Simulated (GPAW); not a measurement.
Computed results, one entry a study.

```
! title: Ga2STe monolayer: simulated STM images
! method: GPAW, PAW setups; slab in vacuum (and 1 further level or step)
! program: GPAW 26.7.0
! settings of one run: mode pw, cutoff 400 eV, PBE, k mesh (9, 9), fermi-dirac smearing, smearing width 0.05 eV, nbands 200, dipole on, probe 5.8 Å, height 3.5 Å, vac 8 Å, STM (-0.5, 0.5) V
! cost: 2 runs, 8.9 min in all on 1 thread of Arm Neoverse V2, shared host (the runs of this entry)
! notes: The levels nearest the Fermi level on the mesh lie 0.945 eV apart, so the slab is gapped there: the smearing puts the Fermi level inside the gap, and from either face the ionisation energy is the work function plus 0.49 eV. Both are Kohn-Sham levels on the mesh, and semilocal gaps are too small, so the affinity tends to come out too large and the ionisation energy too small. The images are of Tersoff-Hamann type: an s-wave tip, no tip-sample forces, heights closer than in a microscope. The relaxation of atoms and cell ran in a fully periodic cell without the dipole layer, so the atoms of this polar layer felt a small spurious field. The layer’s cell and atoms come from the relaxation; spin-orbit coupling and temperature are left out.
! work function, upper and lower face (Fermi level placed in the gap by the smearing): 5.080 and 4.433 eV
! ionisation energy from the upper face (highest filled level on the mesh): 5.57 eV
! electron affinity from the upper face (lowest empty Kohn-Sham level on the mesh): 4.62 eV
! dipole along the normal: -0.0477 e Å
! corrugation at 0.5 V: 0.231 Å
CELL_PARAMETERS angstrom
3.89970 0.00000 0.00000
-1.94985 3.37723 0.00000
0.00000 0.00000 20.81960
ATOMIC_POSITIONS crystal
Te 0.33333 0.66667 0.38425
Ga 0.00000 0.00000 0.45036
Ga 0.00000 0.00000 0.56922
S 0.33333 0.66667 0.61575
```

[Logs are printed without paths, hosts, clocks, repeated set-up lines and the standing remarks that a program may print on its own settings, such as how far it seeks lower states.]

[Hosts, paths, dates, database ids (printed as entryN), source tags and the programs' standing remarks are cut or masked in the printed files.]
